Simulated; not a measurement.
## HfSi2N4 monolayer in a perpendicular field

What dipole does a perpendicular field induce in the HfSi2N4 monolayer, and does the gap follow? A positive field points along +c.

Calculated with an electronic-structure code; plane-wave DFT, PBE-D3(BJ), built-in PAW, in the first sound run; inputs show where later runs differ.

**1. The structure**

The cell holds 7 atoms: 4 N, 2 Si and 1 Hf. Cell: a = 2.920 Å, b = 2.920 Å, c = 45.964 Å, α = 90.0°, β = 90.0°, γ = 120.0°. Vacuum lies along c.

Structure file:

```xyz
7
Lattice="2.9200 0.0000 0.0000 -1.4600 2.5288 0.0000 0.0000 0.0000 45.9642" Properties=species:S:1:pos:R:3
N     0.0000    0.0000   19.2500
Si    0.0000    1.6859   19.7194
N     0.0000    1.6859   21.4694
Hf    0.0000    0.0000   22.9821
N     0.0000    1.6859   24.4947
Si    0.0000    1.6859   26.2447
N     0.0000    0.0000   26.7142
```

**2. Relaxation**

The starting cell is a guess, so the in-plane lattice and the atoms are relaxed first, with the slab cut off from its images along the normal.

input.yaml

```yaml
crystal:
  lattice:
    - [2.92, 0.0, 0.0]
    - [-1.46, 2.5287941791, 0.0]
    - [0.0, 0.0, 45.9641524286]
  atoms:
    - { symbol: "N", position: [0.0, 0.0, 0.4188046332] }
    - { symbol: Si, position: [0.3333333333, 0.6666666667, 0.4290176418] }
    - { symbol: "N", position: [0.3333333333, 0.6666666667, 0.4670907903] }
    - { symbol: Hf, position: [0.0, 0.0, 0.5] }
    - { symbol: "N", position: [0.3333333333, 0.6666666667, 0.5329092097] }
    - { symbol: Si, position: [0.3333333333, 0.6666666667, 0.5709823582] }
    - { symbol: "N", position: [0.0, 0.0, 0.5811953668] }
  periodic: [true, true, false]
kpoints:
  mp_grid: { grid: [12, 12, 1] }
hamiltonian:
  xc: pbe
  dispersion: d3bj
scf:
  occupations: { method: fermi_dirac, width: 0.05 }
  convergence: { dr2_threshold: 1.0e-09 }
relax:
  f_tol: 0.004
  max_steps: 90
  cell: {}
output:
  write_potential: true
  write_density: true
  volumetric_format: npy
```

On the command line:

```
$ dft run input.yaml --threads 2 --pin off --max-ram 3072MiB --backend cpu --events-out ev --progress --plain --runs-dir out
```

Numbers of over 12 decimals in the logs are rounded to 6 here.

What it wrote:

```text
Warning: relax.cell: scf.convergence.dr2_threshold = 1e-9 eV is looser than the 2.2951074002e-10 eV advised for a relaxation that steers and ends on the stress (1e-10 eV for each atom of the cell: 7, times the square of relax.cell.stress_2d_tol = 0.05 N/m over 17.5 Å (the atoms' height at the walk's start and 5 Å past either face), 2.863e-2 GPa, over a crystal's default 0.05). What an SCF threshold leaves in a stress goes as its square root, and in the free energy as the threshold itself, and one threshold admits the most on a small cell: [figures from the program's tests cut] Set scf.convergence.dr2_threshold to 2.2951074002e-10 eV or tighter. [rest of the remark cut]
Engine: dft, aarch64-unknown-linux-gnu
Pseudopotentials: kind: paw
Pseudopotential: N, paw, valence charge 5, recommended cutoff 420 eV (normal), N.paw
Pseudopotential: Si, paw, valence charge 4, recommended cutoff 420 eV (normal), Si.paw
Pseudopotential: Hf, paw, valence charge 26, recommended cutoff 420 eV (normal), Hf.paw
Functional definition: PBE
  parameter kappa = 0.804
  parameter beta = 0.066725
  exchange = pbe_x(kappa = kappa, mu = beta*pi^2/3)
  correlation = pbe_c(beta = beta)
Crystal: 7 atoms, lattice volume = 339.403 Å³
Basis set: ecut = 420 eV, 6573 PW (Γ), exchange–correlation on 40×40×640 points (8 copies of the dense FFT grid, shifted against one another)
Bands: 34, of which v1, the nominal top of the filled ones, is band 27 counted from 1 (26 counted from 0)
Symmetry: 12 space group operations
Space group: P-6m2 (ITA 187), of the structure as read, at distance tolerance 7.0e-5 Å
k-points: 19 of 144 (time reversal used)
Non-local potential: N, projectors of the file, l = 0: 2, l = 1: 2, l = 2: 1
Non-local potential: Si, projectors of the file, l = 0: 2, l = 1: 2, l = 2: 2
Non-local potential: Hf, projectors of the file, l = 0: 3, l = 1: 2, l = 2: 2, l = 3: 3
PAW form: soft (Blöchl's): semilocal exchange-correlation on the pseudo side does not see the compensation charge
PAW one-centre angular grid: N, 110 points (default); XC on 64 Gauss nodes
PAW one-centre angular grid: Si, 110 points (default); XC on 64 Gauss nodes
PAW one-centre angular grid: Hf, 590 points (default); XC on 64 Gauss nodes
Initial density: superposition of atomic densities (neutral atoms: chi_scale 0, normalization atom), corrected by the library's trained network
Initial wavefunctions: pseudopotential atomic-orbital guess
Functional: x = pbe(κ = 0.804, μ = 0.219515), c = pbe(β = 0.066725)
SCF iter   1: F=—  HF=-18536.021564 eV  |F-HF|=—  |Δ(HF+E_count)|=         —  Δρ=5.53e-3  dr2=1.75e-1  ethr=1.77e-3  ⟨swp⟩=13.6  Hψ=5264  notcnv=0  defer=17
preconditioner: auto → LDOS  [insulator: Δε(μ)=0.238 eV  Ē_g=13.061 eV  σ=0.050 eV  W_gap=0.83  n_scr=28 (ndim 8)  ℏωp=13.7 eV  f_vac=0.763  D(μ)=0.17/eV (n_scr^D=4)  ε∞_Penn≈2.1  β→1.0]
SCF iter   2: F=—  HF=-18536.032778 eV  |F-HF|=—  |Δ(HF+E_count)|=   1.12e-2  Δρ=5.94e-3  dr2=2.65e-1  ethr=3.25e-4  ⟨swp⟩=5.0  Hψ=1746  notcnv=0  defer=30
SCF iter   3: F=—  HF=-18536.001306 eV  |F-HF|=—  |Δ(HF+E_count)|=   3.15e-2  Δρ=1.03e-3  dr2=7.51e-3  ethr=3.25e-4  ⟨swp⟩=3.9  Hψ=1170  notcnv=0  defer=31
SCF iter   4: F=—  HF=-18536.001983 eV  |F-HF|=—  |Δ(HF+E_count)|=   6.77e-4  Δρ=4.47e-4  dr2=7.64e-4  ethr=1.39e-5  ⟨swp⟩=3.5  Hψ=1634  notcnv=0  defer=30
SCF iter   5: F=—  HF=-18536.001809 eV  |F-HF|=—  |Δ(HF+E_count)|=   1.75e-4  Δρ=1.63e-4  dr2=8.02e-5  ethr=1.42e-6  ⟨swp⟩=3.3  Hψ=1514  notcnv=0  defer=30
SCF iter   6: F=—  HF=-18536.001710 eV  |F-HF|=—  |Δ(HF+E_count)|=   9.84e-5  Δρ=7.32e-5  dr2=3.08e-5  ethr=1.49e-7  ⟨swp⟩=3.6  Hψ=1567  notcnv=0  defer=30
SCF iter   7: F=—  HF=-18536.001699 eV  |F-HF|=—  |Δ(HF+E_count)|=   1.09e-5  Δρ=2.16e-5  dr2=1.68e-6  ethr=5.70e-8  ⟨swp⟩=3.4  Hψ=1420  notcnv=0  defer=30
SCF iter   8: F=—  HF=-18536.001757 eV  |F-HF|=—  |Δ(HF+E_count)|=   5.74e-5  Δρ=5.78e-6  dr2=6.88e-8  ethr=3.12e-9  ⟨swp⟩=3.8  Hψ=1605  notcnv=0  defer=30
SCF iter   9: F=—  HF=-18536.001757 eV  |F-HF|=—  |Δ(HF+E_count)|=   9.50e-8  Δρ=3.10e-6  dr2=1.82e-8  ethr=1.27e-10  ⟨swp⟩=3.6  Hψ=1669  notcnv=0  defer=30
SCF iter  10: F=—  HF=-18536.001757 eV  |F-HF|=—  |Δ(HF+E_count)|=   7.89e-8  Δρ=8.38e-7  dr2=1.09e-9  ethr=3.36e-11  ⟨swp⟩=3.3  Hψ=1395  notcnv=0  defer=30
SCF iter  11: F=-18536.001757 eV  HF=-18536.001757 eV  |F-HF|=2.62e-10  |Δ(HF+E_count)|=   1.44e-8  Δρ=2.34e-7  dr2=2.34e-10  ethr=1.85e-12  ⟨swp⟩=13.7  Hψ=6162  notcnv=0
SCF 1 converged in 11 iterations: F = -18536.001757 eV  dr2 = 2.34e-10
  greatest PAW one-centre occupation: 0.999 electrons in one spin orbital (limit 2), on the Hf atom at site 3 (counted from 0), in its partial waves of l = 0
relax step   1: F+E_penalty+E_count = -18536.00175680 eV  Δ(F+E_penalty+E_count) = +0.000e0 eV  max|allowed force component| = 3.976e0 eV/Å  Δτ_max = 0.0000 Å  P = +16.063 N/m  Ω = 339.403 Å³  fix = [c, alpha, beta]  reactions: c +0.000 N/m  (11 SCF iters, accepted)
Crystal: 7 atoms, lattice volume = 346.804 Å³
Basis set: ecut = 420 eV, 6657 PW (Γ), exchange–correlation on 40×40×640 points (8 copies of the dense FFT grid, shifted against one another)
Initial density: handed on by an earlier stage of this run
Initial wavefunctions: those handed on with the density
iter 1 solved again at ethr=2.42e-3 eV; its pass at ethr=3.10e-3 eV (dr2=1.30e0 eV) is discarded
SCF iter   1: F=—  HF=-18537.636517 eV  |F-HF|=—  |Δ(HF+E_count)|=         —  Δρ=1.69e-2  dr2=1.32e0  ethr=2.42e-3  ⟨swp⟩=2.4  Hψ=5215  notcnv=0  defer=1
preconditioner: auto → Resta (q_TF=auto, 2.001 Å⁻¹)  ε∞=2.0  [insulator: Δε(μ)=1.098 eV  Ē_g=13.458 eV  σ=0.050 eV  W_gap=1.00  n_scr=28 (ndim 8)  ℏωp=13.5 eV  f_vac=0.775  D(μ)=0.00/eV (n_scr^D=0)  ε∞_Penn≈2.0  vacuum switching on, ρ_ref=1.3e-2 e/Å³]
SCF iter   2: F=—  HF=-18537.384232 eV  |F-HF|=—  |Δ(HF+E_count)|=   2.52e-1  Δρ=7.06e-3  dr2=2.79e-1  ethr=2.42e-3  ⟨swp⟩=5.9  Hψ=2033  notcnv=0  defer=21
SCF iter   3: F=—  HF=-18537.341880 eV  |F-HF|=—  |Δ(HF+E_count)|=   4.24e-2  Δρ=4.53e-3  dr2=5.53e-2  ethr=5.17e-4  ⟨swp⟩=5.6  Hψ=1659  notcnv=0  defer=35
SCF iter   4: F=—  HF=-18537.338419 eV  |F-HF|=—  |Δ(HF+E_count)|=   3.46e-3  Δρ=2.20e-3  dr2=1.11e-2  ethr=1.02e-4  ⟨swp⟩=3.3  Hψ=1584  notcnv=0  defer=35
SCF iter   5: F=—  HF=-18537.337455 eV  |F-HF|=—  |Δ(HF+E_count)|=   9.64e-4  Δρ=6.37e-4  dr2=8.47e-4  ethr=2.06e-5  ⟨swp⟩=3.0  Hψ=1330  notcnv=0  defer=35
SCF iter   6: F=—  HF=-18537.337577 eV  |F-HF|=—  |Δ(HF+E_count)|=   1.22e-4  Δρ=1.89e-4  dr2=9.65e-5  ethr=1.57e-6  ⟨swp⟩=3.7  Hψ=1499  notcnv=0  defer=35
[...]
relax step   5: F+E_penalty+E_count = -18537.56260615 eV  Δ(F+E_penalty+E_count) = -1.990e-3 eV  max|allowed force component| = 3.249e-2 eV/Å  Δτ_max = 0.0051 Å  P = +0.031 N/m  Ω = 362.451 Å³  energy of the carried Pulay correction = -1.504e-2 eV  fix = [c, alpha, beta]  reactions: c +0.000 N/m  (8 SCF iters, accepted)
[...]
relax step   6: F+E_penalty+E_count = -18537.56263492 eV  Δ(F+E_penalty+E_count) = -2.877e-5 eV  max|allowed force component| = 8.256e-4 eV/Å  Δτ_max = 0.0012 Å  P = +0.002 N/m  Ω = 362.471 Å³  energy of the carried Pulay correction = -1.505e-2 eV  fix = [c, alpha, beta]  reactions: c +0.000 N/m  (6 SCF iters, accepted)
[...]
relax step   7: F+E_penalty+E_count = -18537.58632930 eV  Δ(F+E_penalty+E_count) = -2.369e-2 eV  max|allowed force component| = 9.920e-4 eV/Å  Δτ_max = 0.0000 Å  P = +0.573 N/m  Ω = 362.471 Å³  fix = [c, alpha, beta]  reactions: c +0.000 N/m  stress off target by 5.73e-1 N/m on what of the cell is left free  SCF on the basis re-selected at this cell (its energy is not comparable with the rows above)  (7 SCF iters)
[...]
relax step   8: F+E_penalty+E_count = -18537.58614695 eV  Δ(F+E_penalty+E_count) = +1.824e-4 eV  max|allowed force component| = 3.043e-3 eV/Å  Δτ_max = 0.0018 Å  P = +0.042 N/m  Ω = 363.139 Å³  energy of the carried Pulay correction = -4.574e-4 eV  fix = [c, alpha, beta]  reactions: c +0.000 N/m  (7 SCF iters, accepted)
iter 1 solved again at ethr=1.82e-7 eV; its pass at ethr=3.10e-3 eV (dr2=9.85e-5 eV) is discarded
SCF iter   1: F=—  HF=-18537.586386 eV  |F-HF|=—  |Δ(HF+E_count)|=         —  Δρ=6.13e-6  dr2=2.95e-8  ethr=1.82e-7  ⟨swp⟩=6.5  Hψ=8891  notcnv=0
eigensolver tolerance schedule: the retry pair's looser diagonalisation over-reported the residual by 3343.85 of it (diagonalisation noise at 0.25 of the residual, at the tolerance the schedule requests for it); recorded, not acted on — ethr = c·dr2/N_el stays at c = 1.0e-1
preconditioner: auto → Resta (q_TF=auto, 1.986 Å⁻¹)  ε∞=2.0  [insulator: Δε(μ)=1.580 eV  Ē_g=13.259 eV  σ=0.050 eV  W_gap=1.00  n_scr=28 (ndim 8)  ℏωp=13.2 eV  f_vac=0.775  D(μ)=0.00/eV (n_scr^D=0)  ε∞_Penn≈2.0  vacuum switching on, ρ_ref=1.3e-2 e/Å³]
SCF iter   2: F=—  HF=-18537.586559 eV  |F-HF|=—  |Δ(HF+E_count)|=   1.73e-4  Δρ=3.08e-6  dr2=1.34e-8  ethr=5.46e-11  ⟨swp⟩=6.4  Hψ=2817  notcnv=0
SCF iter   3: F=—  HF=-18537.586562 eV  |F-HF|=—  |Δ(HF+E_count)|=   3.09e-6  Δρ=1.77e-6  dr2=2.58e-9  ethr=2.48e-11  ⟨swp⟩=3.2  Hψ=1058  notcnv=0
iter 4 met the thresholds in force, and the SCF goes on: an eigenvalue changes by 1.85 meV, over its tolerance of 1.20 meV (output.eigenvalues, Limitations)
SCF iter   4: F=-18537.586565 eV  HF=-18537.586565 eV  |F-HF|=8.56e-7  |Δ(HF+E_count)|=   2.13e-6  Δρ=7.53e-7  dr2=7.36e-10  ethr=1.85e-12  ⟨swp⟩=22.9  Hψ=6987  notcnv=0
SCF iter   5: F=-18537.586565 eV  HF=-18537.586565 eV  |F-HF|=1.77e-8  |Δ(HF+E_count)|=   8.40e-7  Δρ=9.14e-8  dr2=2.59e-11  ethr=1.36e-12  ⟨swp⟩=13.2  Hψ=5695  notcnv=0
SCF 9 converged in 5 iterations: F = -18537.586565 eV  dr2 = 2.59e-11
relax step   9: F+E_penalty+E_count = -18537.58656537 eV  Δ(F+E_penalty+E_count) = -4.184e-4 eV  max|allowed force component| = 3.061e-3 eV/Å  Δτ_max = 0.0000 Å  P = +0.046 N/m  Ω = 363.139 Å³  fix = [c, alpha, beta]  reactions: c +0.000 N/m  stress off target by 4.62e-2 N/m on what of the cell is left free  SCF on the basis re-selected at this cell (its energy is not comparable with the rows above)  (5 SCF iters)
basis re-selected at this cell: Δ(F+E_penalty+E_count) = -4.184e-4 eV, ΔP = +0.004 N/m vs the last step (what re-selecting the basis moved, of the pressure what is left beyond the Pulay correction that the steps carried, after the strain that the cell walked since its last selection, with what the two solves' SCF thresholds leave and, on support functions, any second-order correction that the steps lacked; it is no m [...]
WARN: The output density's exchange-correlation potential varies sharply where the density is thin. Do not read a vacuum level from v_tot or v_xc, or from such a field of the output density. On a cell that repeats whose density bears no net charge and no dipole along the vacuum's axis use v_es (v_loc + v_h of the components); under efield.dipole_correction with no amplitude use v_es + v_field, which holds any externa [...]
SCF converged after 5 iterations
an eigenvalue changed by more than its tolerance at an iteration that met the thresholds in force, so the SCF went on 1 time: the last check found none over its tolerance
Free energy (F): -18537.586565 eV
Harris-Foulkes:  -18537.586565 eV  (|F-HF|=1.77e-8)
Internal energy: -18537.586565 eV  (E = F + TS)
E sigma→0 (E₀):  -18537.586565 eV
Entropy (-TS):   -0.000000 eV (-0.000 meV/atom)
Fermi energy:    -5.575570 eV
--- Per-component energies (eV) ---
  E_band       = -992.024001
  E_kinetic    = 1047.315668
  E_local      = -314396.311764  (includes V_loc(G=0)·N_el)
  E_nonlocal   = -1013.290542
  E_hartree    = 156353.542168
  E_xc         = -656.422464
  E_vxc        = -672.889985  (∫ρ·V_xc dr)
  E_paw        = -8465.194656  (= ΣΔE_a)
  E_vpaw       = 1336.068455  (= ΣTr[D̂ρ^β])
  E_aug_tail   = 0.000399  (compensation charges beyond the density's cutoff)
  E_ewald      = 148594.420175
  E_disp       = -1.645550  (pairwise vdW)
  E_smearing   = -0.000000  (= −TS)
  E_closure    = 0.000000  (closes the sum)
  Σ components = -18537.586565   (vs F -18537.586565, Δ=0.00e0)
--- Forces (eV/Å), atoms counted from 1 ---
  atom   1  N      0.00000000     0.00000000    -0.00159684
  atom   2  Si     0.00000000    -0.00000000    -0.00178856
  atom   3  N     -0.00000000     0.00000000     0.00306123
  atom   4  Hf     0.00000000     0.00000000    -0.00000000
  atom   5  N      0.00000000     0.00000000    -0.00306123
  atom   6  Si     0.00000000    -0.00000000     0.00178856
  atom   7  N      0.00000000     0.00000000     0.00159684
  max |Σ_I F_I| component: 3.70e-17 eV/Å
--- 2D stress c σ (N/m, compression-positive) ---
        0.046178       0.000000       0.000000
        0.000000       0.046178       0.000000
        0.000000       0.000000       0.000000
  P = ½ c Tr σ = 0.0462 N/m
--- Band table (eV; the first three rows and the last of 19) ---
  k-point 0: bands = [... 23 lower, -8.4226, -7.3003, -7.1374, -7.1374, -3.7681, -2.1526, -1.7944, -0.8233, ... 3 higher]
  k-point 1: bands = [... 23 lower, -8.3070, -7.3796, -7.2539, -7.0982, -3.6811, -2.0270, -1.8983, -0.7535, ... 3 higher]
  k-point 2: bands = [... 23 lower, -7.9968, -7.6437, -7.5517, -7.1296, -3.9883, -1.8951, -1.5127, -0.5409, ... 3 higher]
  k-point 18: bands = [... 23 lower, -9.0731, -8.9300, -7.1284, -6.3156, -4.0299, -0.8768, -0.6691, 0.3588, ... 3 higher]
  the weakly bound empty levels are not read free of the cell's end (no_gap_told)
--- Relaxed structure (7 steps of the walk, 7 accepted, 2 SCFs on fresh bases) ---
  F+E_penalty+E_count = -18537.58656537 eV   max|allowed force component| = 3.061e-3 eV/Å   (the final SCF, on the basis selected at the relaxed cell)
  cell:  # Å, volume = 363.1391 Å³
    - [3.020380, 0.0, 0.0]
    - [-1.510190, 2.615726, 0.0]
    - [0.0, 0.0, 45.9641524286]
  atoms:
    - { symbol: N, position: [1.0573552618555e-17, -5.1357255561990615e-17, 0.424494] }
    - { symbol: Si, position: [0.333333, 0.666667, 0.434941] }
    - { symbol: N, position: [0.333333, 0.666667, 0.472765] }
    - { symbol: Hf, position: [1.0573552618555e-17, -5.1357255561990615e-17, 0.500000] }
    - { symbol: N, position: [0.333333, 0.666667, 0.527235] }
    - { symbol: Si, position: [0.333333, 0.666667, 0.565059] }
    - { symbol: N, position: [1.0573552618555e-17, -5.1357255561990615e-17, 0.575506] }
```

Run time: 1.9 min. Hardware: 2 threads of Arm Neoverse V2, shared host; peak memory 0.65 GiB.

Step by step:

```
step  energy less that of the first step (eV)  largest force component (eV/Å)  volume (Å³)
   1                                   0.0000                          3.9761       339.40
   2                                  -1.3357                          0.8767       346.80
   3                                  -1.5406                          0.8484       360.60
   4                                  -1.5589                          0.2543       362.47
   5                                  -1.5608                          0.0325       362.45
   6                                  -1.5609                          0.0008       362.47
  7*                                  -1.5846                          0.0010       362.47
   8                                  -1.5844                          0.0030       363.14
  9*                                  -1.5848                          0.0031       363.14
```

Relaxation steps marked * repeat the geometry before them on a plane-wave basis chosen anew for their cell, so energy and pressure can jump there.

The run keeps the 12 symmetry operations that it works with, so distortions that break them were not tested.

```
cell as run  before  after  change
      a (Å)   2.920  3.020  +3.4 %
      b (Å)   2.920  3.020  +3.4 %
```

The atoms that moved most (Å, along periodic axes as changes of fractional coordinates times the final cell, across vacuum about the mean position):

```
atom     dx     dy      dz  length
 Si6  0.000  0.000  -0.272   0.272
 Si2  0.000  0.000   0.272   0.272
  N7  0.000  0.000  -0.262   0.262
  N1  0.000  0.000   0.262   0.262
  N5  0.000  0.000  -0.261   0.261
  N3  0.000  0.000   0.261   0.261
```

The relaxed structure:

```cif
data_structure
_symmetry_space_group_name_H-M 'P 1'
_symmetry_Int_Tables_number 1
_cell_length_a 3.0204
_cell_length_b 3.0204
_cell_length_c 45.9642
_cell_angle_alpha 90.000
_cell_angle_beta 90.000
_cell_angle_gamma 120.000
_cell_volume 363.14
loop_
_atom_site_label
_atom_site_type_symbol
_atom_site_fract_x
_atom_site_fract_y
_atom_site_fract_z
_atom_site_occupancy
N1 N 0.00000 0.00000 0.42449 1
Si2 Si 0.33333 0.66667 0.43494 1
N3 N 0.33333 0.66667 0.47277 1
Hf4 Hf 0.00000 0.00000 0.50000 1
N5 N 0.33333 0.66667 0.52723 1
Si6 Si 0.33333 0.66667 0.56506 1
N7 N 0.00000 0.00000 0.57551 1
```

The lattice constant a goes from 2.920 to 3.020 Å.

(Continued in part 2 of 3.)

[Logs are printed without paths, hosts, clocks, repeated set-up lines and the standing remarks that a program may print on its own settings, such as how far it seeks lower states.]

[Hosts, paths, dates, database ids (printed as entryN), source tags and the programs' standing remarks are cut or masked in the printed files.]

[Maps of the electrostatic potential energy from the program leave out the sawtooth potential of an applied field or a dipole correction, so their vacuum need not be flat; planar profiles and work functions include it.]
